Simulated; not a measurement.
## WTe2/WTe2/WTe2 (multilayer of trigonal-prismatic sheets): the gap up the ladder of methods

Aim: the gap of WTe2/WTe2/WTe2 (multilayer of trigonal-prismatic sheets) at several levels of theory on one structure, with the time that each takes.

Calculated with an electronic-structure code; density functionals, hybrids and G0W0, plane waves, PAW.

### Step 1. Set-up

The cell holds 9 atoms: 3 W and 6 Te. Cell: a = 3.441 Å, b = 3.441 Å, c = 57.300 Å, α = 90.0°, β = 90.0°, γ = 120.0°. Regions: layer 1 (WTe2), 3 atoms (1 W and 2 Te); layer 2 (WTe2), 3 atoms (1 W and 2 Te); layer 3 (WTe2), 3 atoms (1 W and 2 Te). Vacuum lies along c.

The structure was relaxed with PBEsol-D3(BJ). The runs that relaxed it are not among those shown. Spin-orbit coupling is left out unless a step names it. The default PAW set here is soft_2. Its files were made with PBE. The Coulomb interaction is cut off across the vacuum.

### Step 2. PBEsol on the 6×6×1 mesh

Levels along a band path, at the cheap level, show where the edges lie and whether the meshes to come will hold them.

This step: DFT, PBEsol, plane waves, PAW.

Input file input.yaml:

```yaml
crystal:
  lattice:
    - [3.4405640781, 0.0, 0.0]
    - [-1.720282039, 2.979615895, 0.0]
    - [0.0, 0.0, 57.3]
  atoms:
    - { symbol: W, position: [0.3333333333, 0.6666666667, 0.3832128411] }
    - { symbol: Te, position: [0.6666666667, 0.3333333333, 0.4151189316] }
    - { symbol: Te, position: [0.6666666667, 0.3333333333, 0.3513639983] }
    - { symbol: W, position: [0.6666666667, 0.3333333333, 0.5] }
    - { symbol: Te, position: [0.3333333333, 0.6666666667, 0.5318395953] }
    - { symbol: Te, position: [0.3333333333, 0.6666666667, 0.4681604047] }
    - { symbol: W, position: [0.3333333333, 0.6666666667, 0.6167871589] }
    - { symbol: Te, position: [0.6666666667, 0.3333333333, 0.6486360017] }
    - { symbol: Te, position: [0.6666666667, 0.3333333333, 0.5848810684] }
  periodic: [true, true, false]
kpoints:
  mp_grid: { grid: [6, 6, 1] }
  band_path:
    path:
      - [0, 0, 0]
      - [0.5, 0, 0]
      - [0.3333333333333, 0.3333333333333, 0]
      - [0, 0, 0]
    npoints: 10
hamiltonian:
  xc: pbesol
scf:
  occupations: { method: fermi_dirac, width: 0.02 }
  n_extra_bands: 7
output:
  eigenvalues: true
  write_density: true
  write_potential: true
  elf: true
  volumetric_format: npy
```

On the command line:

```console
dft run input.yaml --threads 3 --pin off --max-ram 92160MiB --backend cuda --events-out ev --progress --plain --runs-dir out --devices 1 --max-vram 13GiB
```

Numbers of over 12 decimals in the logs are rounded to 6 here.

What it wrote:

```text
scf.n_extra_bands = 7 over 69 filled bands (N_el = 138.0): the run solves 76 bands
GPUs: using 1 of 1 available (devices: 1).
Engine: dft, x86_64-unknown-linux-gnu
Pseudopotentials: kind: paw
Pseudopotential: W, paw, valence charge 14, recommended cutoff 420 eV (normal), W.paw
Pseudopotential: Te, paw, valence charge 16, recommended cutoff 420 eV (normal), Te.paw
Functional definition: PBEsol
  exchange = pbesol_x
  correlation = pbesol_c
device memory: the entry about to start is reckoned to put 6.7 GiB on a device that reports 50.7 GiB free (of which the cap on the GPU budget leaves the run 13.0 GiB)
GPU FFT provider: cuFFT
GPU libraries: cuBLAS 13.8.2, cuFFT 12.4.0, cuSOLVER 12.3.4
Crystal: 9 atoms, lattice volume = 587.414 Å³
Basis set: ecut = 420 eV, 11435 PW (Γ)
Bands: 76, of which v1, the nominal top of the filled ones, is band 69 counted from 1 (68 counted from 0)
Symmetry: 12 space group operations
Space group: P-6m2 (ITA 187), of the structure as read, at distance tolerance 8.4e-5 Å
k-points: 7 of 36 (time reversal used)
Non-local potential: W, projectors of the file, l = 0: 3, l = 1: 2, l = 2: 2, l = 3: 1
Non-local potential: Te, projectors of the file, l = 0: 2, l = 1: 2, l = 2: 2, l = 3: 2
PAW form: soft (Blöchl's): semilocal exchange-correlation on the pseudo side does not see the compensation charge
PAW frozen core: W, regenerated for the run's functional, and the local potential with it (the file was generated under x = pbe(κ = 0.804, μ = 0.219515), c = pbe(β = 0.066725))
PAW frozen core: Te, regenerated for the run's functional, and the local potential with it (the file was generated under x = pbe(κ = 0.804, μ = 0.219515), c = pbe(β = 0.066725))
PAW one-centre angular grid: W, 590 points (default); XC on 64 Gauss nodes
PAW one-centre angular grid: Te, 590 points (default); XC on 64 Gauss nodes
Initial density: superposition of atomic densities (neutral atoms: chi_scale 0, normalization atom), corrected by the library's trained network
Initial wavefunctions: pseudopotential atomic-orbital guess
GPU buffer pool allocated for 221184 grid points (all kernels)
GPU transforms: local potential and band sums: pruned to the plane-wave sphere, on 24×24×384
Functional: x = pbesol(κ = 0.804, μ = 0.123457), c = pbesol(β = 0.046)
SCF iter   1: F=—  HF=-72179.351382 eV  |F-HF|=—  |Δ(HF+E_count)|=         —  Δρ=2.93e-3  dr2=7.16e-2  ethr=1.77e-3  ⟨swp⟩=12.1  Hψ=3167  notcnv=0
preconditioner: auto → Resta (q_TF=auto, 2.143 Å⁻¹)  ε∞=3.7  [insulator: Δε(μ)=0.787 eV  Ē_g=6.860 eV  σ=0.020 eV  W_gap=1.00  n_scr=80 (ndim 8)  ℏωp=11.3 eV  f_vac=0.636  D(μ)=0.00/eV (n_scr^D=0)  ε∞_Penn≈3.7  vacuum switching on, ρ_ref=3.4e-3 e/Å³]
SCF iter   2: F=—  HF=-72179.352646 eV  |F-HF|=—  |Δ(HF+E_count)|=   1.26e-3  Δρ=1.70e-3  dr2=8.01e-2  ethr=5.19e-5  ⟨swp⟩=4.9  Hψ=1361  notcnv=0  defer=10
SCF iter   3: F=—  HF=-72179.351298 eV  |F-HF|=—  |Δ(HF+E_count)|=   1.35e-3  Δρ=1.13e-3  dr2=1.65e-2  ethr=5.19e-5  ⟨swp⟩=4.9  Hψ=828  notcnv=0  defer=10
SCF iter   4: F=—  HF=-72179.351576 eV  |F-HF|=—  |Δ(HF+E_count)|=   2.77e-4  Δρ=4.65e-4  dr2=3.47e-3  ethr=1.20e-5  ⟨swp⟩=3.1  Hψ=828  notcnv=0  defer=10
SCF iter   5: F=—  HF=-72179.351811 eV  |F-HF|=—  |Δ(HF+E_count)|=   2.35e-4  Δρ=1.54e-4  dr2=4.49e-4  ethr=2.51e-6  ⟨swp⟩=3.0  Hψ=832  notcnv=0  defer=10
SCF iter   6: F=—  HF=-72179.352440 eV  |F-HF|=—  |Δ(HF+E_count)|=   6.29e-4  Δρ=4.21e-5  dr2=3.28e-5  ethr=3.26e-7  ⟨swp⟩=3.0  Hψ=835  notcnv=0  defer=10
SCF iter   7: F=—  HF=-72179.352816 eV  |F-HF|=—  |Δ(HF+E_count)|=   3.77e-4  Δρ=2.94e-5  dr2=2.08e-5  ethr=2.38e-8  ⟨swp⟩=3.9  Hψ=1041  notcnv=0  defer=10
SCF iter   8: F=—  HF=-72179.352817 eV  |F-HF|=—  |Δ(HF+E_count)|=   1.10e-6  Δρ=1.56e-5  dr2=3.03e-6  ethr=1.50e-8  ⟨swp⟩=2.9  Hψ=808  notcnv=0  defer=10
SCF iter   9: F=—  HF=-72179.352819 eV  |F-HF|=—  |Δ(HF+E_count)|=   1.21e-6  Δρ=4.65e-6  dr2=2.62e-7  ethr=2.20e-9  ⟨swp⟩=3.0  Hψ=895  notcnv=0  defer=10
SCF iter  10: F=-72179.352819 eV  HF=-72179.352819 eV  |F-HF|=1.72e-8  |Δ(HF+E_count)|=   1.51e-7  Δρ=1.47e-6  dr2=3.76e-8  ethr=7.25e-11  ⟨swp⟩=15.1  Hψ=2238  notcnv=0
SCF 1 converged in 10 iterations: F = -72179.352819 eV  dr2 = 3.76e-8
[...]
device memory: the entry about to start is reckoned to put 4.9 GiB on a device that reports 59.4 GiB free (of which the cap on the GPU budget leaves the run 13.0 GiB)
NSCF: frozen V_eff on 31 k-points
WARN: The output density's exchange-correlation potential varies sharply where the density is thin. Do not read a vacuum level from v_tot or v_xc, or from such a field of the output density. On a cell that repeats whose density bears no net charge and no dipole along the vacuum's axis use v_es (v_loc + v_h of the components); under efield.dipole_correction with no amplitude use v_es + v_field, which holds any externa [...]
SCF converged after 10 iterations
Free energy (F): -72179.352819 eV
Harris-Foulkes:  -72179.352819 eV  (|F-HF|=1.72e-8)
Internal energy: -72179.352819 eV  (E = F + TS)
E sigma→0 (E₀):  -72179.352819 eV
Fermi energy:    -4.122822 eV
--- Per-component energies (eV) ---
  E_band       = -4224.065774
  E_kinetic    = 2452.671393
  E_local      = -1313165.838159  (includes V_loc(G=0)·N_el)
  E_nonlocal   = -1832.032942
  E_hartree    = 656170.180222
  E_xc         = -1542.413368
  E_vxc        = -1349.761406  (∫ρ·V_xc dr)
  E_paw        = -52820.973612  (= ΣΔE_a)
  E_vpaw       = -2669.488344  (= ΣTr[D̂ρ^β])
  E_aug_tail   = -0.001314  (compensation charges beyond the density's cutoff)
  E_ewald      = 638556.140693
  E_core_change = 2.914268  (= ΣΔE_core)
  E_smearing   = -0.000000  (= −TS)
  E_closure    = -0.000000  (closes the sum)
  Σ components = -72179.352819   (vs F -72179.352819, Δ=0.00e0)
--- Band table (eV; the first three rows and the last of 7) ---
  k-point 0: bands = [... 65 lower, -5.4317, -5.4317, -4.6018, -4.5168, -1.4399 (-1.4399°), -1.4399 (-1.4399°), -1.3866, -1.3866, ... 3 higher]
  k-point 1: bands = [... 65 lower, -5.6364, -5.6108, -5.0764, -4.9816, -2.6034, -2.4963, -2.3328, -2.1449, ... 3 higher]
  k-point 2: bands = [... 65 lower, -5.8769, -5.4491, -5.3137, -5.2237, -3.2019, -2.9996, -2.7450, -2.7407, ... 3 higher]
  k-point 6: bands = [... 65 lower, -6.6042, -4.9592, -4.7834, -4.5813, -3.3909, -3.3309, -3.3190, -3.3181, ... 3 higher]
  ° read free of the cell's end (the report's vacuum.weakly_bound_levels)
```

Wall time 8.5 s (1 × NVIDIA H100 80GB HBM3 (shared by 6 runs) with 3 threads of AMD EPYC 7R13 (Zen 3), shared host); peak memory 1.1 GiB.

The column dr2 measures how far the density is from self-consistency, as an energy; F and HF (Harris–Foulkes) agree once it is small.

Numbers from this step:

```
filled bands                    : 69
gap                             : 0.7238 eV
valence top at                  : Γ
conduction bottom at            : k = (0.200, 0.200, 0.000)
least direct gap                : 1.190 eV
cell height                     : 57.3 Å
thickness between outer atoms   : 17.03 Å
ionisation potential (top face) : 4.517 eV
electron affinity (top face)    : 3.793 eV
```

The gap is indirect, with the least direct gap 0.47 eV higher.

### Step 3. PBEsol+SOC on the 6×6×1 mesh

The many-body steps leave out spin-orbit coupling, so its effect is taken from a two-component run, with twice the bands.

This step: DFT, PBEsol with spin-orbit coupling, plane waves, PAW.

Edit input.yaml of step 2 so:

```diff
@@ -20,7 +20,7 @@
     path:
-      - [0, 0, 0]
-      - [0.5, 0, 0]
-      - [0.3333333333333, 0.3333333333333, 0]
-      - [0, 0, 0]
-    npoints: 10
+      - [0.0, 0.0, 0.0]
+      - [0.5, 0.0, 0.0]
+      - [0.3333333333, 0.3333333333, 0.0]
+      - [0.2, 0.2, 0.0]
+    npoints: 1
 hamiltonian:
@@ -29,8 +29,7 @@
   occupations: { method: fermi_dirac, width: 0.02 }
-  n_extra_bands: 7
+  n_extra_bands: 14
+magnetization:
+  noncollinear: true
+  spin_orbit: true
 output:
   eigenvalues: true
-  write_density: true
-  write_potential: true
-  elf: true
-  volumetric_format: npy
```

What it wrote:

```text
[...]
GPUs: using 1 of 1 available (devices: 1).
[...]
non-collinear run that drives no moment, with spin-orbit: no starting moment large enough to seed its density (crystal.atoms[].spin), no starting occupations that ask for one, no magnetisation constraint and no magnetic field, so the semilocal B_xc is pinned to zero
[...]
GPU FFT provider: cuFFT
GPU libraries: cuBLAS 13.8.2, cuFFT 12.4.0, cuSOLVER 12.3.4
Crystal: 9 atoms, lattice volume = 587.414 Å³
Basis set: ecut = 420 eV, 11435 PW (Γ)
Bands: 152, of which v1, the nominal top of the filled ones, is band 138 counted from 1 (137 counted from 0)
Symmetry: 12 space group operations + 12 with time reversal
[...]
k-points: 7 of 36 (time reversal used)
Projection manifold: j_resolved (fully-relativistic pseudo-atomic orbitals)
[...]
GPU buffer pool allocated for 221184 grid points (all kernels)
[...]
site 6: m = (+0.0000, +0.0000, +0.0000) μB, |m| = 0.0000 μB  (R = 1.11 Å)
  site 7: m = (+0.0000, +0.0000, +0.0000) μB, |m| = 0.0000 μB  (R = 1.11 Å)
  site 8: m = (+0.0000, +0.0000, +0.0000) μB, |m| = 0.0000 μB  (R = 1.11 Å)
Free energy (F): -72267.594878 eV
[...]
Internal energy: -72267.594878 eV  (E = F + TS)
E sigma→0 (E₀):  -72267.594878 eV
Fermi energy:    -4.037151 eV
[...]
--- Band table (eV; the first three rows and the last of 7) ---
  k-point 0: bands = [... 134 lower, -4.5403, -4.5403, -4.3911, -4.3911, -1.7898 (-1.7898°), -1.7898 (-1.7898°), -1.7182 (-1.7182°), -1.7182 (-1.7182°), ... 10 higher]
  k-point 1: bands = [... 134 lower, -4.9762, -4.9762, -4.9255, -4.9255, -2.5915, -2.5915, -2.4656, -2.4656, ... 10 higher]
  k-point 2: bands = [... 134 lower, -5.2361, -5.2361, -5.1472, -5.1472, -3.1718, -3.1718, -2.9784, -2.9784, ... 10 higher]
  k-point 6: bands = [... 134 lower, -4.9668, -4.5430, -4.4805, -4.4117, -3.5349, -3.5160, -3.3960, -3.3141, ... 10 higher]
  ° read free of the cell's end (the report's vacuum.weakly_bound_levels)
[key lines of the parts left out:]
SCF converged after 13 iterations
Magnetization: |M| = 0.0000 μB,  M = (+0.0000, +0.0000, +0.0000) μB
```

Run time: 16 s. Hardware: 1 × NVIDIA H100 80GB HBM3 (shared by 6 runs) with 3 threads; peak memory 1.3 GiB; 12 s of CPU time.

Numbers from this step:

```
gap                             : 0.6055 eV
valence top at                  : Γ
conduction bottom at            : k = (0.200, 0.200, 0.000)
least direct gap                : 0.8768 eV
cell height                     : 57.3 Å
thickness between outer atoms   : 17.03 Å
ionisation potential (top face) : 4.391 eV
electron affinity (top face)    : 3.786 eV
```

The gap stands −0.12 eV against PBEsol.

### Step 4. HSE06 on the 6×6×1 mesh

The screened hybrid is the usual rung above semilocal functionals: a quarter of exact exchange, cut off beyond a few ångström.

This step: DFT, HSE06, plane waves, PAW.

Edit input.yaml of step 3 so:

```diff
@@ -26,10 +26,11 @@
 hamiltonian:
-  xc: pbesol
+  xc: hse06
 scf:
-  occupations: { method: fermi_dirac, width: 0.02 }
-  n_extra_bands: 14
-magnetization:
-  noncollinear: true
-  spin_orbit: true
+  occupations: { method: fixed }
+  n_extra_bands: 7
 output:
   eigenvalues: true
+  write_density: true
+  write_potential: true
+  elf: true
+  volumetric_format: npy
```

What it wrote:

```text
[...]
GPUs: using 1 of 1 available (devices: 1).
[...]
davidson cushion auto → on  (no smearing: the cushion is to keep the highest requested band from converging to the state above it; pin scf.eigensolver.cushion to override)
[...]
GPU FFT provider: cuFFT
GPU libraries: cuBLAS 13.8.2, cuFFT 12.4.0, cuSOLVER 12.3.4
Crystal: 9 atoms, lattice volume = 587.414 Å³
Basis set: ecut = 420 eV, 11435 PW (Γ)
[...]
k-point 0: bands = [... 65 lower, -5.7964, -5.7964, -4.8743, -4.7216, -1.0960, -1.0960, -1.0423, -1.0423, ... 3 higher]
  k-point 1: bands = [... 65 lower, -6.0393, -5.9882, -5.3633, -5.3057, -2.3051, -2.2004, -2.0300, -1.7944, ... 3 higher]
  k-point 2: bands = [... 65 lower, -6.2908, -5.8536, -5.7063, -5.6034, -2.9421, -2.7258, -2.4779, -2.4517, ... 3 higher]
  k-point 6: bands = [... 65 lower, -7.1646, -5.2001, -5.0046, -4.7867, -3.1806, -3.0885, -3.0733, -3.0720, ... 3 higher]
  the weakly bound empty levels are not read free of the cell's end (exact_exchange)
[key lines of the parts left out:]
Free energy (F): -73063.985303 eV
Fermi energy:    -4.721562 eV
```

Elapsed: 72 s, on 1 × NVIDIA H100 80GB HBM3 (shared by 6 runs) with 3 threads; peak memory 2.6 GiB.

Numbers from this step:

- gap: 1.097 eV
- valence top at: Γ
- conduction bottom at: k = (0.200, 0.200, 0.000)
- least direct gap: 1.606 eV
- ionisation potential (top face): 4.721 eV
- electron affinity (top face): 3.624 eV

The gap stands +0.37 eV against PBEsol.

### Step 5. G0W0@PBEsol, 9×9×1 mesh, 781 empty bands, screening to 70 eV

G0W0 replaces the xc potential by the self-energy, built once from these orbitals. Only a window of levels is corrected, while the sums run over the empty bands that the input names.

This step: G0W0 on PBEsol, plane waves, PAW.

Edit input.yaml of step 4 so:

```diff
@@ -17,20 +17,13 @@
 kpoints:
-  mp_grid: { grid: [6, 6, 1] }
-  band_path:
-    path:
-      - [0.0, 0.0, 0.0]
-      - [0.5, 0.0, 0.0]
-      - [0.3333333333, 0.3333333333, 0.0]
-      - [0.2, 0.2, 0.0]
-    npoints: 1
+  mp_grid: { grid: [9, 9, 1] }
 hamiltonian:
-  xc: hse06
+  xc: pbesol
 scf:
   occupations: { method: fixed }
-  n_extra_bands: 7
-output:
-  eigenvalues: true
-  write_density: true
-  write_potential: true
-  elf: true
-  volumetric_format: npy
+  convergence: { dr2_threshold: 1.0e-10 }
+gw:
+  n_empty_bands: 781
+  ecut_chi: 70.0
+  qp_bands: [v3, c3]
+  qp_kpoints: band_edges
+  screening: { model: contour_deformation }
```

What it wrote:

```text
GPUs: using 1 of 1 available (devices: 1).
[...]
GPU FFT provider: cuFFT
GPU libraries: cuBLAS 13.8.2, cuFFT 12.4.0, cuSOLVER 12.3.4
Crystal: 9 atoms, lattice volume = 587.414 Å³
Basis set: ecut = 420 eV, 11435 PW (Γ)
Bands: 83, of which v1, the nominal top of the filled ones, is band 69 counted from 1 (68 counted from 0)
[... 1 set-up line as in the run before ...]
[...]
k-points: 12 of 81 (time reversal used)
[...]
3    68     -5.3157   -17.8615     1.1270   -16.7022  0.7447    -5.3480    -5.3480  root
[...]
11    69     -4.5856   -17.5869     0.1457   -17.5486  0.7379    -4.4783    -4.4781  root
    11    70     -3.3930   -12.4004    -3.3601   -16.1491  0.7579    -3.0014    -3.0044  root
    11    71     -3.3347   -15.0074    -3.6821   -19.1950  0.7343    -2.8233    -2.8292  root
    11    72     -3.3209   -15.0050    -3.6919   -19.2138  0.7286    -2.7974    -2.8041  root
[key lines of the parts left out:]
SCF converged after 13 iterations
Free energy (F): -72179.359290 eV
Fermi energy:    -4.518360 eV
```

Run time: 3.4 min. Hardware: 1 × NVIDIA H100 80GB HBM3 (shared by 6 runs) with 3 threads; peak memory 4.8 GiB.

This step gave:

| Item | Value |
| --- | --- |
| bands summed | 850 |
| plane waves in the screening matrix | 817 |
| G0W0 gap on the mesh | 1.119 eV |
| k of the valence top | 0, 0, 0 |
| k of the conduction bottom | 0.2222, 0.2222, 0 |
| starting gap on the mesh | 0.8358 eV |
| least direct G0W0 gap on the computed points | 1.474 eV |

The gap on the mesh goes from 0.84 eV to 1.12 eV, a correction of +0.28 eV. Between the two edge states, bare exchange in place of the xc potential would open the gap by 3.91 eV, and correlation takes back 3.62 eV. The start differs from the 0.72 eV found before because this mesh misses an edge.

### Step 6. All levels together

Times are wall times on 1 × NVIDIA H100 80GB HBM3 (shared by 6 runs) with 3 threads of AMD EPYC 7R13 (Zen 3), shared host, good to a factor of about two. G0W0 rows are gaps on the mesh, lowered by the amount that the mesh misses the start's edges, a rough step that assumes the same correction there, and left as they are where G0W0 moved an edge. Each GW time includes its own self-consistent start, and the row with a band path holds that path's cost.

```
      level   mesh  empty bands, cutoff  gap (eV)  least direct gap (eV)     time
     PBEsol  6×6×1                    -      0.72                   1.19    8.5 s
 PBEsol+SOC  6×6×1                    -      0.61                   0.88     16 s
      HSE06  6×6×1                    -      1.10                   1.61     72 s
G0W0@PBEsol  9×9×1           781, 70 eV      1.01                      -  3.4 min
```

### Step 7. What came out

```
PBEsol           : 0.72 eV
PBEsol+SOC       : 0.61 eV
HSE06            : 1.10 eV
G0W0@PBEsol      : 1.01 eV (850 bands)
how G0W0 is read : gap on the mesh, lowered by the amount that the mesh misses the start's edges, a rough step that assumes the same correction there
known limits     : not at the basis limit; coarse mesh for a sheet; no spin-orbit coupling
```

In words: The lowest rung within 0.25 eV of G0W0@PBEsol is HSE06 (1.10 eV). Of the functionals, HSE06 lies nearest G0W0@PBEsol (+0.09 eV), at 0.36 times its time. Spin-orbit coupling changes the PBEsol gap by −0.12 eV; only rows marked SOC hold it. Bands and cutoff are finite, so the gap is not at the basis limit. The miss can reach some tenths of an eV and take either sign; the mesh is an error of its own. The mesh in the plane is coarse for a sheet; gap and any exciton binding can still move on denser ones.

[Paths, hosts, dates, memory and timing lines, banners, echoed tables and standing remarks are left out of the program output.]

[Logs are printed without paths, hosts, clocks, repeated set-up lines and the standing remarks that a program may print on its own settings, such as how far it seeks lower states.]

[Runs of the session that timed out or met a known fault of the program may be left out.]

[Cells called generated may have been cut or substituted from an entry of the Crystallography Open Database or the Materials Project.]

[Hosts, paths, dates, database ids (printed as entryN), source tags and the programs' standing remarks are cut or masked in the printed files.]
